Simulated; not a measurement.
**Stack of 1T-MnSe2 under Y2CO2 MXene, shifted by a third of the diagonal in a perpendicular field**

Aim: how the stack of 1T-MnSe2 under Y2CO2 MXene, shifted by a third of the diagonal screens a field along its normal, and what the field does to its bands. A positive field points along +c.

Calculated with an electronic-structure code; plane-wave DFT, LDA+U, built-in PAW.

Report form: the programs' logs are mostly left out.

## (1) Starting point

The cell holds 8 atoms: 2 Se, 1 Mn, 2 O, 2 Y and 1 C. Its edges and angles: a = 3.484 Å, b = 3.484 Å, c = 53.223 Å, α = 90.0°, β = 90.0°, γ = 120.0°. Regions: layer 1: 1T-MnSe2, 3 atoms (2 Se and 1 Mn); layer 2: Y2CO2 MXene, 5 atoms (2 O, 2 Y and 1 C). Vacuum lies along c.

Coordinates:

```cif
data_structure
_symmetry_space_group_name_H-M 'P 1'
_symmetry_Int_Tables_number 1
_cell_length_a 3.4839
_cell_length_b 3.4839
_cell_length_c 53.2233
_cell_angle_alpha 90.000
_cell_angle_beta 90.000
_cell_angle_gamma 120.000
_cell_volume 559.45
loop_
_atom_site_label
_atom_site_type_symbol
_atom_site_fract_x
_atom_site_fract_y
_atom_site_fract_z
_atom_site_occupancy
Se1 Se 0.66667 0.33333 0.39550 1
Mn2 Mn 0.00000 0.00000 0.42238 1
Se3 Se 0.33333 0.66667 0.44925 1
O4 O 0.66667 0.33333 0.50562 1
Y5 Y 0.00000 0.00000 0.52927 1
C6 C 0.33333 0.66667 0.55506 1
Y7 Y 0.66667 0.33333 0.58084 1
O8 O 0.00000 0.00000 0.60450 1
```

## (2) Relaxing the slab

The starting cell is a guess, so the in-plane lattice and the atoms are relaxed first, with the slab cut off from its images along the normal.

Input file input.yaml:

```yaml
crystal:
  lattice:
    - [3.48388, 0.0, 0.0]
    - [-1.74194, 3.0171285837, 0.0]
    - [0.0, 0.0, 53.223267617]
  atoms:
    - { symbol: Se, position: [0.6666666667, 0.3333333333, 0.3955037137] }
    - { symbol: Mn, position: [0.0, 0.0, 0.4223776243], spin: 4.0 }
    - { symbol: Se, position: [0.3333333333, 0.6666666667, 0.4492515348] }
    - { symbol: O, position: [0.6666666667, 0.3333333333, 0.5056178598] }
    - { symbol: "Y", position: [0.0, 0.0, 0.5292745252] }
    - { symbol: C, position: [0.3333333333, 0.6666666667, 0.555057073] }
    - { symbol: "Y", position: [0.6666666667, 0.3333333333, 0.5808396208] }
    - { symbol: O, position: [0.0, 0.0, 0.6044962863] }
  periodic: [true, true, false]
magnetization:
  spin_polarized: true
kpoints:
  mp_grid: { grid: [12, 12, 1] }
hamiltonian:
  xc: lda
  hubbard: { sites: [{ species: Mn, l: d, u_eff: 4.0 }] }
scf:
  occupations: { method: fermi_dirac, width: 0.05 }
  convergence: { dr2_threshold: 1.0e-09 }
relax:
  f_tol: 0.004
  max_steps: 90
  cell: {}
output:
  write_potential: true
  write_density: true
  volumetric_format: npy
```

Started as:

```
> dft run input.yaml --threads 4 --pin off --max-ram 12288MiB --backend cpu --events-out ev --progress --plain --runs-dir out
```

Run time: 49 min. Hardware: 4 threads of Arm Neoverse V2, shared host; peak memory 5.1 GiB; 3.2 h of CPU time.

Relaxation path:

```csv
step,energy less that of the first step (eV),largest force component (eV/Å),volume (Å³)
1,0.0000,5.2501,559.45
2,-1.9762,2.1449,559.17
3,-2.3510,0.5989,557.61
4,-2.4125,0.1023,563.38
5,-2.4322,0.1030,566.74
6,-2.4339,0.0376,571.20
7,-2.4345,0.0075,570.65
8,-2.4348,0.0074,570.23
9,-2.4348,0.0040,570.25
10,-2.4348,0.0046,570.20
11,-2.4348,0.0007,570.21
12*,-2.4403,0.0008,570.21
13,-2.4401,0.0005,570.57
14*,-2.4403,0.0005,570.57
14*,-2.4403,0.0005,570.57
```

Relaxation steps marked * repeat the geometry before them on a plane-wave basis chosen anew for their cell, so energy and pressure can jump there. Relaxation step 10 was tried and not accepted.

```csv
cell as run,before,after,change
a (Å),3.484,3.518,+1.0 %
b (Å),3.484,3.518,+1.0 %
```

The atoms that moved most (Å, along periodic axes as changes of fractional coordinates times the final cell, across vacuum about the mean position):

```csv
atom,dx,dy,dz,length
O8,0.000,0.000,-0.569,0.569
Y5,0.000,0.000,-0.533,0.533
Se1,0.000,0.000,0.477,0.477
Mn2,0.000,0.000,0.463,0.463
Se3,0.000,0.000,0.451,0.451
C6,0.000,0.000,-0.287,0.287
Y7,0.000,0.000,-0.010,0.010
O4,0.000,0.000,0.008,0.008
```

The relaxed structure:

```cif
data_structure
_symmetry_space_group_name_H-M 'P 1'
_symmetry_Int_Tables_number 1
_cell_length_a 3.5183
_cell_length_b 3.5183
_cell_length_c 53.2233
_cell_angle_alpha 90.000
_cell_angle_beta 90.000
_cell_angle_gamma 120.000
_cell_volume 570.57
loop_
_atom_site_label
_atom_site_type_symbol
_atom_site_fract_x
_atom_site_fract_y
_atom_site_fract_z
_atom_site_occupancy
Se1 Se 0.66667 0.33333 0.40447 1
Mn2 Mn 0.00000 0.00000 0.43108 1
Se3 Se 0.33333 0.66667 0.45772 1
O4 O 0.66667 0.33333 0.50577 1
Y5 Y 0.00000 0.00000 0.51925 1
C6 C 0.33333 0.66667 0.54966 1
Y7 Y 0.66667 0.33333 0.58065 1
O8 O 0.00000 0.00000 0.59381 1
```

Numbers from this step:

- energy at zero smearing: -23454.7496 eV
- total moment: 1.276 μB
- site moments: -0.2508, 3.576, -0.2672, -0.1339, -0.02753, -1.121, -0.02669, -0.09191 μB

Site moment by atom:

```csv
atom,site moment (μB)
Se1,-0.25
Mn2,3.58
Se3,-0.27
O4,-0.13
Y5,-0.03
C6,-1.12
Y7,-0.03
O8,-0.09
```

The lattice constant a goes from 3.484 to 3.518 Å.

## (3) Single point, field 0

A sawtooth potential applies the field, turning back in the middle of the vacuum. With the dipole correction the typed value is the field outside the slab. The induced dipole is small, so the SCF threshold is tight.

The cell differs from the one that the last finished run ended in (c 53.223 → 28.077 Å).

Input file input.yaml:

```yaml
crystal:
  lattice:
    - [3.5183499117, 0.0, 0.0]
    - [-1.7591749559, 3.0469804029, 0.0]
    - [0.0, 0.0, 28.0773205491]
  atoms:
    - { symbol: Se, position: [0.6666666667, 0.3333333333, 0.3205434074], spin: -0.25 }
    - { symbol: Mn, position: [0.0, 0.0, 0.3709900337], spin: 3.58 }
    - { symbol: Se, position: [0.3333333333, 0.6666666667, 0.4214907224], spin: -0.27 }
    - { symbol: O, position: [0.6666666667, 0.3333333333, 0.5125674136], spin: -0.13 }
    - { symbol: "Y", position: [0.0, 0.0, 0.5381282222], spin: -0.03 }
    - { symbol: C, position: [0.3333333333, 0.6666666667, 0.59577524], spin: -1.12 }
    - { symbol: "Y", position: [0.6666666667, 0.3333333333, 0.6545115309], spin: -0.03 }
    - { symbol: O, position: [0.0, 0.0, 0.6794565926], spin: -0.09 }
magnetization:
  spin_polarized: true
kpoints:
  mp_grid: { grid: [18, 18, 1] }
  band_path:
    path: [[0, 0, 0], [0.5, 0, 0], [0.33333333, 0.33333333, 0], [0, 0, 0]]
    npoints: 16
hamiltonian:
  xc: lda
  hubbard: { sites: [{ species: Mn, l: d, u_eff: 4.0 }] }
scf:
  occupations: { method: fermi_dirac, width: 0.05 }
  convergence: { dr2_threshold: 1.0e-10 }
efield:
  axis: 3
  dipole_correction: true
  ramp_position: 0.97
  ramp_width: 0.06
  amplitude: 0
output:
  dos: { projected: true, e_range: [-6, 5] }
  bader: true
  write_potential: true
  write_density: true
  volumetric_format: npy
  elf: true
```

Run time: 2.4 min. Hardware: 4 threads; peak memory 1.7 GiB; 9.1 min of CPU time.

This step gave:

| Item | Value |
| --- | --- |
| energy at zero smearing | -23454.7549 eV |
| total moment | 1.261 μB |
| site moments | -0.2541, 3.581, -0.2708, -0.1346, -0.02769, -1.128, -0.02689, -0.09215 μB |
| work function, upper face | 5.610 eV |
| work function, lower face | 5.537 eV |
| dipole along the normal | -0.004318 e·Å |
| step between the vacuum levels | 0.07285 eV |

Running mean over a fixed 2.8 Å (it still follows the layers) of the planar mean; the ramp of the sawtooth is left out. Electron's electrostatic potential energy less the Fermi level against z:

```csv
z (Å),electron's electrostatic potential energy less the Fermi level (eV)
4,5.54
5,5.53
6,5.49
7,4.58
8,1.38
9,-3.01
10,-6.12
11,-5.97
12,-2.27
13,-0.297
14,-3.73
15,-6.58
16,-6.20
17,-4.56
18,-7.27
19,-5.29
20,0.242
21,5.12
22,5.59
23,5.61
24,5.61
25,5.61
```

The density of states has structure finer than the step of the table below, so its rows give means over 0.2 eV, whole bins alone (the curve runs from -6 to 1.99 eV). Peaks (eV: height): total -3.24: 12.6, -3.11: 11.2, -2.77: 13.8, -2.69: 14.3, -2.64: 11.2, -2.53: 13.9, -2.44: 14.0; up -5.28: 6.86, -4.76: 7.81, -3.49: 7.45, -3.11: 7.46, -2.77: 9.88, -2.53: 9.87, -2.44: 9.66; down -4.40: 6.30, -3.99: 7.96, -3.35: 6.29, -3.24: 8.27, -2.91: 8.89, -2.69: 10.2, -2.17: 7.15.

Table of density of states by energy, zero at the Fermi level; means over each step; values in states/eV a cell:

```csv
energy (eV),total,up,down
-5.8,1.28,1.28,0
-5.6,2.41,2.39,0.0149
-5.4,4.13,3.64,0.494
-5.2,3.32,2.77,0.554
-5.0,2.45,1.79,0.657
-4.8,5.42,4.36,1.06
-4.6,4.72,3.00,1.72
-4.4,4.86,1.42,3.44
-4.2,1.51,0.348,1.17
-4.0,4.25,1.34,2.92
-3.8,6.23,3.89,2.34
-3.6,6.55,3.52,3.03
-3.4,7.64,3.63,4.00
-3.2,8.72,4.78,3.94
-3.0,8.22,3.59,4.63
-2.8,10.5,5.27,5.21
-2.6,9.99,4.33,5.65
-2.4,9.71,5.33,4.38
-2.2,8.59,3.76,4.83
-2.0,2.99,1.53,1.46
-1.8,3.66,1.74,1.92
-1.6,4.82,1.51,3.31
-1.4,3.98,1.05,2.93
-1.2,3.65,0.862,2.78
-1.0,4.26,0.918,3.34
-0.8,5.40,2.50,2.91
-0.6,5.93,2.76,3.18
-0.4,2.27,1.01,1.26
-0.2,2.13,1.35,0.778
0.0,2.74,2.18,0.564
0.2,3.94,3.61,0.331
0.4,3.80,3.80,0.00706
0.6,4.00,4.00,0
0.8,2.79,2.79,0
1.0,1.45,1.45,0
1.2,1.49,1.49,0
1.4,1.25,0.801,0.449
1.6,1.34,0.370,0.971
1.8,1.78,0,1.78
```

Projected DOS per atom over height of the atomic layer and energy from the Fermi level. Layers: Se Mn Se O Y C Y O from below.

Values in states/eV, 22 rows by 8 columns, each cell a mean:
```
0.05 1.40 0.05 0.00 0.00 0.01 0.00 0.00
0.21 0.58 0.19 0.01 0.02 0.19 0.02 0.01
0.46 0.16 0.43 0.03 0.05 0.30 0.04 0.02
0.76 0.34 0.75 0.12 0.15 0.87 0.14 0.07
0.58 0.25 0.65 0.23 0.22 1.42 0.21 0.16
0.37 0.12 0.39 0.14 0.22 1.32 0.20 0.15
0.33 0.06 0.32 0.13 0.19 1.14 0.17 0.12
0.71 0.10 0.69 0.46 0.39 2.44 0.36 0.42
0.78 0.15 0.76 0.30 0.18 1.28 0.15 0.29
1.03 0.25 0.99 0.39 0.20 0.95 0.19 0.32
1.16 0.36 1.25 0.31 0.07 0.12 0.03 0.10
1.54 1.01 1.36 1.10 0.20 0.21 0.23 1.49
0.93 0.42 0.70 2.27 0.46 0.50 0.88 3.91
0.82 0.34 0.58 2.86 0.71 0.33 0.79 2.63
0.91 0.54 0.57 2.32 0.74 0.31 0.79 2.13
0.70 0.85 0.71 1.47 0.60 0.27 0.61 1.34
0.51 0.68 0.67 1.05 0.50 0.26 0.19 0.31
0.88 1.01 1.15 0.26 0.13 0.02 0.01 0.01
0.81 3.12 0.96 0.11 0.06 0.00 0.00 0.00
0.41 1.81 0.47 0.02 0.01 0.00 0.00 0.00
0.40 2.57 0.49 0.02 0.01 0.00 0.00 0.00
0.23 1.30 0.25 0.01 0.01 0.00 0.00 0.00
```
Columns: height of the atomic layer (Å) from 9 to 19.1 (not evenly spaced); rows upwards: energy from the Fermi level (eV) from -5.96 to 1.96.

Projected DOS per atom, spin up over height of the atomic layer and energy from the Fermi level. Layers: Se Mn Se O Y C Y O from below.

Ten even steps from '0' (0.00 states/eV) to '9' (2.98 states/eV), each cell a mean:
```
00000000
00000000
10100100
21200200
10200400
10100300
00000100
10100200
10100000
10100000
20100000
10120003
00040016
00041013
11131013
12121002
01110000
02000000
19100000
05000000
08100000
04000000
```
Columns: height of the atomic layer (Å) from 9 to 19.1 (not evenly spaced); rows upwards: energy from the Fermi level (eV) from -5.96 to 1.96.

Projected DOS per atom, spin down over height of the atomic layer and energy from the Fermi level. Layers: Se Mn Se O Y C Y O from below.

Values in states/eV, 22 rows by 8 columns, each cell a mean:
```
0.05 1.40 0.04 0.00 0.00 0.00 0.00 0.00
0.01 0.52 0.01 0.00 0.00 0.00 0.00 0.00
0.00 0.00 0.00 0.00 0.00 0.00 0.00 0.00
0.00 0.00 0.00 0.00 0.00 0.00 0.00 0.00
0.00 0.00 0.00 0.01 0.00 0.07 0.00 0.01
0.06 0.01 0.06 0.02 0.03 0.33 0.02 0.02
0.13 0.03 0.13 0.08 0.07 0.70 0.07 0.07
0.26 0.05 0.27 0.27 0.16 1.61 0.15 0.26
0.41 0.09 0.42 0.27 0.16 1.23 0.14 0.28
0.54 0.16 0.53 0.33 0.19 0.93 0.18 0.32
0.55 0.24 0.67 0.14 0.03 0.10 0.02 0.08
1.10 0.85 1.02 0.45 0.09 0.10 0.05 0.30
0.64 0.29 0.50 0.86 0.20 0.35 0.41 1.87
0.53 0.14 0.35 1.41 0.35 0.23 0.43 1.47
0.48 0.12 0.26 1.23 0.36 0.20 0.38 1.04
0.30 0.09 0.22 0.66 0.26 0.15 0.33 0.75
0.30 0.09 0.35 0.73 0.35 0.23 0.17 0.28
0.76 0.17 1.01 0.24 0.12 0.02 0.01 0.01
0.44 0.15 0.57 0.08 0.04 0.00 0.00 0.00
0.21 0.11 0.27 0.01 0.01 0.00 0.00 0.00
0.11 0.06 0.14 0.01 0.00 0.00 0.00 0.00
0.00 0.00 0.00 0.00 0.00 0.00 0.00 0.00
```
Columns: height of the atomic layer (Å) from 9 to 19.1 (not evenly spaced); rows upwards: energy from the Fermi level (eV) from -5.96 to 1.96.

Deep bands are left out, so band numbers here count from the lowest band kept and differ from the log's. The electronic bands at the labelled points (eV, zero at the Fermi level; # counts the bands kept):

```csv
point,up #15,up #17,up #18,up #19,down #12,down #13,down #14,down #15
Γ,0.30,0.37,1.60,1.60,0.16,0.16,0.31,0.31
halfway,-1.00,-0.36,0.20,0.55,-0.99,-0.90,-0.60,-0.30
M,-1.86,-0.91,0.08,0.62,-1.68,-1.64,-1.06,-0.58
halfway,-2.11,-0.78,-0.07,0.12,-1.92,-1.61,-1.14,-0.90
K,-2.33,-0.47,-0.42,-0.33,-1.89,-1.61,-1.26,-1.16
halfway,-1.75,-0.37,0.29,0.54,-1.34,-0.97,-0.66,-0.57
Γ,0.30,0.37,1.60,1.60,0.16,0.16,0.31,0.31
```

Spin density in the ca plane at fractional y = 0.333, with atoms of Se and O and Y within 0.2 Å of it.

Ten even steps from '0' (-0.19 e/Å³) to '9' (0.12 e/Å³), each cell a mean:
```
66666665554445666655566665566555555566666666
66666665544434566665666553456665555555566666
66666665547843556666666530035666666555666666
66666665545644566666666541245666666555566666
66666665544445666655566655556655555565566666
66666666555556776655556666666555555566666666
66666666655667997555556666665544445566666666
66666666666668997555556666665543345566666666
66666666555567887655556666665554445566666666
```
Columns run along c (16.0 Å, from fractional 0.18 to 0.75 of the cell), rows up along a (3.5 Å). Atoms in or near the plane, at fractional coordinates: Se at (0.32, 0.67), O at (0.51, 0.67), Y at (0.65, 0.67).

ELF in the ca plane at fractional y = 0.333, with atoms of Se and O and Y within 0.2 Å of it. It is the smooth field of the valence electrons, not physical close to the nuclei.

Values, 5 rows by 16 columns, each cell a mean:
```
0.78 0.72 0.42 0.24 0.25 0.21 0.69 0.33 0.21 0.25 0.67 0.30 0.04 0.00 0.00 0.00
0.81 0.37 0.50 0.07 0.03 0.36 0.63 0.60 0.11 0.34 0.68 0.61 0.01 0.00 0.00 0.00
0.79 0.71 0.43 0.22 0.23 0.22 0.70 0.35 0.20 0.25 0.69 0.32 0.04 0.00 0.00 0.00
0.30 0.42 0.18 0.53 0.67 0.17 0.13 0.22 0.40 0.45 0.16 0.41 0.22 0.02 0.00 0.00
0.26 0.38 0.17 0.54 0.69 0.18 0.11 0.24 0.41 0.47 0.16 0.44 0.23 0.02 0.00 0.00
```
Columns run along c (16.0 Å, from fractional 0.28 to 0.85 of the cell), rows up along a (3.5 Å). Atoms in or near the plane, at fractional coordinates: Se at (0.32, 0.67), O at (0.51, 0.67), Y at (0.65, 0.67).

Valence density in the ca plane at fractional y = 0.333, with atoms of Se and O and Y within 0.2 Å of it. It is the smooth field of the valence electrons, not physical close to the nuclei.

Values in e/Å³, 5 rows by 16 columns, each cell a mean:
```
 0  0  0  1  2  0  0  0  0  1  0  0  0  2  0  0
 0  0  0  7 13  0  0  0  1  5  0  0  1  3  1  0
 0  0  0  1  2  0  0  0  0  1  0  0  1  2  0  0
 0  0  0  0  0  0  0  0  0  0  0  0  0  0  0  0
 0  0  0  0  0  0  0  0  0  0  0  0  0  0  0  0
```
Columns run along c (16.0 Å, from fractional 0.18 to 0.75 of the cell), rows up along a (3.5 Å). Atoms in or near the plane, at fractional coordinates: Se at (0.32, 0.67), O at (0.51, 0.67), Y at (0.65, 0.67).

The work function of the upper face is 5.61 eV.

## (4) Atoms held, field 0.05 V/Å

Edit input.yaml of step 3 so:

```diff
@@ -32,6 +32,4 @@
   ramp_width: 0.06
-  amplitude: 0
+  amplitude: 0.05
 output:
-  dos: { projected: true, e_range: [-6, 5] }
-  bader: true
   write_potential: true
@@ -39,2 +37 @@
   volumetric_format: npy
-  elf: true
```

Elapsed: 2.1 min, on 4 threads; peak memory 1.8 GiB.

The dipole is 0.0305 e·Å, 0.0348 e·Å from its value without field.

## (5) Atoms held, field -0.05 V/Å

Edit input.yaml of step 4 so:

```diff
@@ -32,3 +32,3 @@
   ramp_width: 0.06
-  amplitude: 0.05
+  amplitude: -0.05
 output:
```

Wall time 2.2 min (4 threads); peak memory 1.8 GiB; 8.2 min of CPU time.

The dipole is -0.0391 e·Å, -0.0348 e·Å from its value without field.

## (6) Atoms held, field 0.1 V/Å

Edit input.yaml of step 5 so:

```diff
@@ -30,5 +30,5 @@
   dipole_correction: true
-  ramp_position: 0.97
-  ramp_width: 0.06
-  amplitude: -0.05
+  ramp_position: 0.9608
+  ramp_width: 0.0784
+  amplitude: 0.1
 output:
```

It took 2.4 min on 4 threads; peak memory 1.7 GiB.

The dipole is 0.0653 e·Å, 0.0697 e·Å from its value without field.

## (7) Atoms held, field 0.2 V/Å

Edit input.yaml of step 6 so:

```diff
@@ -32,3 +32,3 @@
   ramp_width: 0.0784
-  amplitude: 0.1
+  amplitude: 0.2
 output:
```

The job ended after 2.3 min (4 threads; peak memory 1.7 GiB; 8.6 min of CPU time).

The dipole is 0.135 e·Å, 0.139 e·Å from its value without field.

## (8) Single point, field 0.3 V/Å

Edit input.yaml of step 7 so:

```diff
@@ -30,6 +30,8 @@
   dipole_correction: true
-  ramp_position: 0.9608
-  ramp_width: 0.0784
-  amplitude: 0.2
+  ramp_position: 0.9583
+  ramp_width: 0.0835
+  amplitude: 0.3
 output:
+  dos: { projected: true, e_range: [-6, 5] }
+  bader: true
   write_potential: true
@@ -37 +39,2 @@
   volumetric_format: npy
+  elf: true
```

It took 2.5 min on 4 threads; peak memory 1.7 GiB; 9.3 min of CPU time.

The dipole is 0.205 e·Å, 0.209 e·Å from its value without field.

## (9) Response, atoms held

This step: plane-wave DFT, LDA+U, built-in PAW; response to a field along the normal, atoms held.

The dipoles give the slope, and the difference of two potentials shows where the field is screened.

Numbers from this step:

* equivalent conductor thickness p/(ε₀AE): 11.76 Å
* distance between the outer atoms: 10.08 Å

The dipole of the cell by applied field:

```csv
applied field (V/Å),dipole of the cell (e·Å)
-0.050,-0.0391
0.000,-0.00432
0.050,0.0305
0.100,0.0653
0.200,0.135
0.300,0.205
```

Table of total moment by applied field:

```csv
applied field (V/Å),total moment (μB)
-0.050,1.26
0.000,1.26
0.050,1.26
0.100,1.26
0.200,1.25
0.300,1.25
```

[end of part 1 of 2]

[Logs are printed without paths, hosts, clocks, repeated set-up lines and the standing remarks that a program may print on its own settings, such as how far it seeks lower states.]

[Hosts, paths, dates, database ids (printed as entryN), source tags and the programs' standing remarks are cut or masked in the printed files.]

[Maps of the electrostatic potential energy from the program leave out the sawtooth potential of an applied field or a dipole correction, so their vacuum need not be flat; planar profiles and work functions include it.]
